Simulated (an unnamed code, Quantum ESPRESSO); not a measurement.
## BaH2 (P6_3/mmc): zone-centre phonons

Wanted: the vibrations of BaH2 (P6_3/mmc) at Γ, by two programs.

Main program and level: Quantum ESPRESSO 7.5; DFT LDA, scalar-relativistic, plane waves, PseudoDojo norm-conserving pseudopotentials.

## 1. The structure

It takes space group P6_3/mmc (No. 194, hexagonal). The conventional cell has a = 4.462 Å, b = 4.462 Å, c = 6.055 Å, α = 90.00°, β = 90.00°, γ = 120.00°. Ba has 11 H at 2.58 to 3.03 Å nearest. Nearest to H lie 5 Ba at 2.58 to 3.03 Å and 6 H at 2.99 Å. Nearest to H lie 6 Ba at 2.99 Å and 8 H at 2.99 to 3.03 Å. Farther neighbours are not listed.

## 2. A probe with smearing

A cheap run with smearing and empty bands tells whether the crystal has a gap, which decides between fixed occupations and smearing later on.

probe.in

```
&control
   calculation = 'scf'
   prefix = 'x'
   outdir = './tmp'
   pseudo_dir = './pseudo'
   tprnfor = .true.
   tstress = .true.
   verbosity = 'high'
/
&system
   ibrav = 0
   nat = 6
   ntyp = 2
   ecutwfc = 62.0
   occupations = 'smearing'
   smearing = 'gaussian'
   degauss = 0.01
/
&electrons
   conv_thr = 1.0d-07
   mixing_beta = 0.7
   electron_maxstep = 100
/
ATOMIC_SPECIES
 Ba    137.3270  Ba.upf
 H       1.0080  H.upf
CELL_PARAMETERS angstrom
     4.462025050    0.000000000    0.000000000
    -2.231012530    3.864227050    0.000000000
     0.000000000    0.000000000    6.055292590
ATOMIC_POSITIONS crystal
 Ba     0.666666670   0.333333330   0.750000000
 Ba     0.333333330   0.666666670   0.250000000
 H      0.333333330   0.666666670   0.750000000
 H      0.666666670   0.333333330   0.250000000
 H      0.000000000   0.000000000   0.500000000
 H      0.000000000   0.000000000   0.000000000
K_POINTS automatic
 6 6 4 0 0 0
```

Started as:

```console
OMP_NUM_THREADS=1 mpirun -n 4 pw.x -nk 4 -in probe.in > probe.out
```

Log:

```text
[banners, grids, parts of the stress and lines that vanish by symmetry left out]
Program PWSCF v.7.5
     Message from routine setup:
     using ibrav=0 with symmetry is DISCOURAGED, use correct ibrav instead
[...]
kinetic-energy cutoff     =      62.0000  Ry
     charge density cutoff     =     248.0000  Ry
     scf convergence threshold =      1.0E-07
[...]
Exchange-correlation= SLA  PW   NOGX NOGC
                           (   1   4   0   0   0   0   0)
[...]
24 Sym. Ops., with inversion, found (12 have fractional translation)
[...]
(     0          1          0      )
                  (     0          0          1      )
[...]
(  0.0000000  1.0000000  0.0000000 )
                  (  0.0000000  0.0000000  1.0000000 )
[...]
(     0         -1          0      )       ( -0.0000000 )
[...]
number of k points=    21  Gaussian smearing, width (Ry)=  0.0100
[...]
End of self-consistent calculation
[...]
the Fermi energy is     6.7386 ev
!    total energy              =    -117.49913252 Ry
[...]
convergence has been achieved in   7 iterations
[...]
atom    1 type  1   force =     0.00000000    0.00000000   -0.00000000
     atom    2 type  1   force =     0.00000000   -0.00000000   -0.00000000
     atom    3 type  2   force =    -0.00000000   -0.00000000   -0.00000000
     atom    4 type  2   force =     0.00000000    0.00000000   -0.00000000
     atom    5 type  2   force =    -0.00000000    0.00000000    0.00000000
     atom    6 type  2   force =     0.00000000    0.00000000   -0.00000000
[...]
Total force =     0.000000     Total SCF correction =     0.000000
[...]
total   stress  (Ry/bohr**3)                   (kbar)     P=      -32.61
[...]
XML data file, charge density, pseudopotentials, collected wavefunctions

   JOB DONE.
```

Elapsed: 9.2 s, on 4 MPI ranks of Arm Neoverse V1, shared host.

This step gave:

| Item | Value |
| --- | --- |
| volume per atom | 17.40 Å³ |
| pressure | -3.261 GPa |
| gap on the k-mesh | 1.363 eV |

A gap of 1.4 eV opens on this mesh, so the crystal is taken as an insulator; the start stands at -3.3 GPa.

## 3. Relaxation

Frequencies change by per cents with a per cent of volume, so the structure is first brought to rest at this level of theory.

relax.in, as its differences from probe.in of step 2:

```diff
@@ -1,3 +1,3 @@
 &control
-   calculation = 'scf'
+   calculation = 'vc-relax'
    prefix = 'x'
@@ -7,3 +7,5 @@
    tstress = .true.
-   verbosity = 'high'
+   forc_conv_thr = 2.0d-05
+   etot_conv_thr = 1.0d-07
+   nstep = 40
 /
@@ -14,10 +16,14 @@
    ecutwfc = 62.0
-   occupations = 'smearing'
-   smearing = 'gaussian'
-   degauss = 0.01
+   occupations = 'fixed'
+   nbnd = 14
 /
 &electrons
-   conv_thr = 1.0d-07
+   conv_thr = 1.0d-11
    mixing_beta = 0.7
    electron_maxstep = 100
+/
+&ions
+/
+&cell
+   press_conv_thr = 0.1
 /
```

Started as:

```console
OMP_NUM_THREADS=1 mpirun -n 4 pw.x -nk 4 -in relax.in > relax.out
```

Log:

```text
[banners, grids, parts of the stress and lines that vanish by symmetry left out]
[banner, memory and clock lines left out]
Program PWSCF v.7.5

[...]
kinetic-energy cutoff     =      62.0000  Ry
     charge density cutoff     =     248.0000  Ry
     scf convergence threshold =      1.0E-11
[...]
energy convergence thresh.=      1.0E-07
     force convergence thresh. =      2.0E-05
     press convergence thresh. =      1.0E-01
     Exchange-correlation= SLA  PW   NOGX NOGC
                           (   1   4   0   0   0   0   0)
[...]
24 Sym. Ops., with inversion, found (12 have fractional translation)
[...]
number of k points=    21
[...]
c_bands:  1 eigenvalues not converged
[...]
c_bands:  1 eigenvalues not converged
[...]
c_bands:  1 eigenvalues not converged
[...]
End of self-consistent calculation
[...]
highest occupied, lowest unoccupied level (ev):     6.1334    7.4960
!    total energy              =    -117.49913260 Ry
[...]
convergence has been achieved in   9 iterations
[...]
atom    1 type  1   force =    -0.00000000   -0.00000000   -0.00000000
     atom    2 type  1   force =     0.00000000    0.00000000    0.00000000
     atom    3 type  2   force =    -0.00000000    0.00000000    0.00000000
     atom    4 type  2   force =     0.00000000   -0.00000000    0.00000000
     atom    5 type  2   force =     0.00000000    0.00000000    0.00000000
     atom    6 type  2   force =    -0.00000000   -0.00000000    0.00000000
     Total force =     0.000000     Total SCF correction =     0.000000
[...]
total   stress  (Ry/bohr**3)                   (kbar)     P=      -32.57
[...]
number of bfgs steps    =   0
[...]
CELL_PARAMETERS (angstrom)
[...]
ATOMIC_POSITIONS (crystal)
Ba               0.6666666700        0.3333333300        0.7500000000
Ba               0.3333333300        0.6666666700        0.2500000000
H                0.3333333300        0.6666666700        0.7500000000
H                0.6666666700        0.3333333300        0.2500000000
[...]
New effective cutoffs (rho, wfc):  250.70   62.69
[...]
End of self-consistent calculation
[...]
highest occupied, lowest unoccupied level (ev):     6.2876    7.6553
!    total energy              =    -117.50151553 Ry
[...]
convergence has been achieved in   7 iterations
[...]
atom    1 type  1   force =     0.00000000    0.00000000   -0.00000000
     atom    2 type  1   force =    -0.00000000   -0.00000000    0.00000000
     atom    3 type  2   force =     0.00000000   -0.00000000   -0.00000000
     atom    4 type  2   force =    -0.00000000    0.00000000    0.00000000
     atom    5 type  2   force =    -0.00000000   -0.00000000    0.00000000
     atom    6 type  2   force =     0.00000000    0.00000000   -0.00000000
     Total force =     0.000000     Total SCF correction =     0.000000
[...]
total   stress  (Ry/bohr**3)                   (kbar)     P=      -27.61
[...]
number of bfgs steps    =   1
[...]
WARNING: bfgs curvature condition failed, Theta= 0.955
[...]
CELL_PARAMETERS (angstrom)
[...]
ATOMIC_POSITIONS (crystal)
[...]
New effective cutoffs (rho, wfc):  254.80   63.73
[...]
End of self-consistent calculation
[...]
highest occupied, lowest unoccupied level (ev):     6.5121    7.8903
!    total energy              =    -117.50418988 Ry
[...]
!    total energy              =    -117.50738230 Ry
[...]
convergence has been achieved in   7 iterations
[...]
Total force =     0.000000     Total SCF correction =     0.000000
[...]
total   stress  (Ry/bohr**3)                   (kbar)     P=        1.20
[...]
number of bfgs steps    =   7
[...]
highest occupied, lowest unoccupied level (ev):     7.0627    8.5816
!    total energy              =    -117.50752788 Ry
[...]
convergence has been achieved in   7 iterations
[...]
Total force =     0.000000     Total SCF correction =     0.000000
[...]
total   stress  (Ry/bohr**3)                   (kbar)     P=        0.62
[...]
number of bfgs steps    =   8
[...]
New effective cutoffs (rho, wfc):  275.27   69.48
[...]
highest occupied, lowest unoccupied level (ev):     7.0587    8.5975
!    total energy              =    -117.50755878 Ry
[...]
convergence has been achieved in   7 iterations
[...]
Total force =     0.000000     Total SCF correction =     0.000000
[...]
total   stress  (Ry/bohr**3)                   (kbar)     P=        0.06
[...]
number of bfgs steps    =   9
[...]
CELL_PARAMETERS (angstrom)
[...]
ATOMIC_POSITIONS (crystal)
[...]
New effective cutoffs (rho, wfc):  275.15   69.44
[...]
End of self-consistent calculation
[...]
highest occupied, lowest unoccupied level (ev):     7.0569    8.5948
!    total energy              =    -117.50755885 Ry
[...]
convergence has been achieved in   5 iterations
[...]
atom    5 type  2   force =    -0.00000000   -0.00000000   -0.00000000
     atom    6 type  2   force =     0.00000000    0.00000000   -0.00000000
     Total force =     0.000000     Total SCF correction =     0.000000
[...]
total   stress  (Ry/bohr**3)                   (kbar)     P=       -0.00
[...]
bfgs converged in  11 scf cycles and  10 bfgs steps
[...]
End of BFGS Geometry Optimization
     Final enthalpy           =    -117.5075588477 Ry
     File ./tmp/x.bfgs deleted, as requested
[...]
CELL_PARAMETERS (angstrom)
[...]
ATOMIC_POSITIONS (crystal)
[...]
H                0.0000000000        0.0000000000        0.5000000000
H               -0.0000000000       -0.0000000000        0.0000000000
[...]
Final scf calculation at the relaxed structure.
[...]
kinetic-energy cutoff     =      62.0000  Ry
     charge density cutoff     =     248.0000  Ry
     scf convergence threshold =      1.0E-13
[...]
press convergence thresh. =      1.0E-01
     Exchange-correlation= SLA  PW   NOGX NOGC
                           (   1   4   0   0   0   0   0)
[...]
24 Sym. Ops., with inversion, found (12 have fractional translation)
[...]
number of k points=    21
[...]
c_bands:  1 eigenvalues not converged
     c_bands:  2 eigenvalues not converged
     c_bands:  2 eigenvalues not converged
     c_bands:  2 eigenvalues not converged
     c_bands:  2 eigenvalues not converged
[...]
End of self-consistent calculation
[...]
highest occupied, lowest unoccupied level (ev):     7.0572    8.5948
!    total energy              =    -117.50733231 Ry
[...]
convergence has been achieved in  11 iterations
[...]
atom    1 type  1   force =    -0.00000000    0.00000000    0.00000000
     atom    2 type  1   force =     0.00000000   -0.00000000   -0.00000000
     atom    3 type  2   force =    -0.00000000   -0.00000000    0.00000000
     atom    4 type  2   force =     0.00000000    0.00000000   -0.00000000
     atom    5 type  2   force =     0.00000000    0.00000000    0.00000000
     atom    6 type  2   force =    -0.00000000    0.00000000   -0.00000000
     Total force =     0.000000     Total SCF correction =     0.000000
[...]
total   stress  (Ry/bohr**3)                   (kbar)     P=       -0.28
[...]
XML data file, charge density, pseudopotentials, collected wavefunctions
```

It took 90 s on 4 MPI ranks.

Relaxation path:

| step | energy less that of the first step (eV) | largest force (eV/Å) | pressure (GPa) | volume (Å³) |
| --- | --- | --- | --- | --- |
| 1 | 0.0000 | 0.0000 | -3.26 | 104.41 |
| 2 | -0.0324 | 0.0000 | -2.76 | 102.68 |
| 3 | -0.0688 | 0.0000 | -1.99 | 100.25 |
| 4 | -0.0990 | 0.0000 | -0.82 | 96.95 |
| 5 | -0.1069 | 0.0000 | 0.15 | 94.48 |
| 6 | -0.1084 | 0.0000 | 0.17 | 94.36 |
| 7 | -0.1101 | 0.0000 | 0.16 | 94.28 |
| 8 | -0.1122 | 0.0000 | 0.12 | 94.19 |
| 9 | -0.1142 | 0.0000 | 0.06 | 94.08 |
| 10 | -0.1146 | 0.0000 | 0.01 | 94.04 |
| 11 | -0.1146 | 0.0000 | 0.00 | 94.06 |
| 12 | -0.1116 | 0.0000 | -0.03 | 94.06 |

```csv
"conventional cell, symmetrised",before,after,change
a (Å),4.462,4.358,-2.3 %
b (Å),4.462,4.358,-2.3 %
c (Å),6.055,5.719,-5.6 %
volume (Å³/atom),17.40,15.68,-9.9 %
```

The relaxed structure:

```cif
data_structure
_symmetry_space_group_name_H-M 'P 1'
_symmetry_Int_Tables_number 1
_cell_length_a 4.3581
_cell_length_b 4.3581
_cell_length_c 5.7186
_cell_angle_alpha 90.000
_cell_angle_beta 90.000
_cell_angle_gamma 120.000
_cell_volume 94.06
loop_
_atom_site_label
_atom_site_type_symbol
_atom_site_fract_x
_atom_site_fract_y
_atom_site_fract_z
_atom_site_occupancy
Ba1 Ba 0.66667 0.33333 0.75000 1
Ba2 Ba 0.33333 0.66667 0.25000 1
H3 H 0.33333 0.66667 0.75000 1
H4 H 0.66667 0.33333 0.25000 1
H5 H 0.00000 0.00000 0.50000 1
H6 H 0.00000 0.00000 0.00000 1
```

The last row of the table of steps is pw.x's closing run on a basis chosen anew for the final cell, so its energy can jump.

Read from the output:

```yaml
volume_per_atom: 15.68 Å³
pressure: -0.02800 GPa
gap_on_the_k_mesh: 1.538 eV
```

The volume changes by -9.9 % from the cell with which this run began.

## 4. Self-consistent run for the response

Perturbation theory inherits every error of the wavefunctions, so the threshold is set near the limit of the arithmetic. With a gap, occupations are fixed, which also allows the response to an electric field.

scf.in

```
&control
   calculation = 'scf'
   prefix = 'x'
   outdir = './tmp'
   pseudo_dir = './pseudo'
   tprnfor = .true.
   tstress = .true.
/
&system
   ibrav = 0
   nat = 6
   ntyp = 2
   ecutwfc = 62.0
   occupations = 'fixed'
   nbnd = 14
/
&electrons
   conv_thr = 1.0d-12
   mixing_beta = 0.7
   electron_maxstep = 100
/
ATOMIC_SPECIES
 Ba    137.3270  Ba.upf
 H       1.0080  H.upf
CELL_PARAMETERS angstrom
     4.358081706    0.000000000    0.000000000
    -2.179040855    3.774209467    0.000000000
     0.000000000    0.000000000    5.718609594
ATOMIC_POSITIONS crystal
 Ba     0.666666667   0.333333333   0.750000000
 Ba     0.333333333   0.666666667   0.250000000
 H      0.333333333   0.666666667   0.750000000
 H      0.666666667   0.333333333   0.250000000
 H      0.000000000   0.000000000   0.500000000
 H      0.000000000   0.000000000   0.000000000
K_POINTS automatic
 6 6 4 0 0 0
```

Started as:

```console
OMP_NUM_THREADS=1 mpirun -n 4 pw.x -nk 4 -in scf.in > scf.out
```

Log:

```text
[banners, grids, parts of the stress and lines that vanish by symmetry left out]
[banner, memory and clock lines left out]
Program PWSCF v.7.5

[...]
kinetic-energy cutoff     =      62.0000  Ry
     charge density cutoff     =     248.0000  Ry
     scf convergence threshold =      1.0E-12
[...]
Exchange-correlation= SLA  PW   NOGX NOGC
                           (   1   4   0   0   0   0   0)
[...]
24 Sym. Ops., with inversion, found (12 have fractional translation)
[...]
number of k points=    21
[...]
c_bands:  1 eigenvalues not converged
[...]
c_bands:  1 eigenvalues not converged
[...]
End of self-consistent calculation
[...]
highest occupied, lowest unoccupied level (ev):     7.0572    8.5948
!    total energy              =    -117.50733232 Ry
[...]
convergence has been achieved in  10 iterations
[...]
atom    1 type  1   force =     0.00000000    0.00000000   -0.00000000
     atom    2 type  1   force =    -0.00000000   -0.00000000    0.00000000
     atom    3 type  2   force =     0.00000000   -0.00000000   -0.00000000
     atom    4 type  2   force =     0.00000000   -0.00000000    0.00000000
     atom    5 type  2   force =     0.00000000    0.00000000    0.00000000
     atom    6 type  2   force =    -0.00000000   -0.00000000    0.00000000
     Total force =     0.000000     Total SCF correction =     0.000000
[...]
total   stress  (Ry/bohr**3)                   (kbar)     P=       -0.28
[...]
XML data file, charge density, pseudopotentials, collected wavefunctions
```

Run time: 10 s. Hardware: 4 MPI ranks.

The cell stands at -0.028 GPa, close enough for phonons.

[end of part 1 of 4]

[Host names and launcher messages were left out of these logs when they were recorded.]

[Logs are printed without paths, hosts, clocks, repeated set-up lines and the standing remarks that a program may print on its own settings, such as how far it seeks lower states.]

[Hosts, paths, dates, database ids (printed as entryN), source tags and the programs' standing remarks are cut or masked in the printed files.]
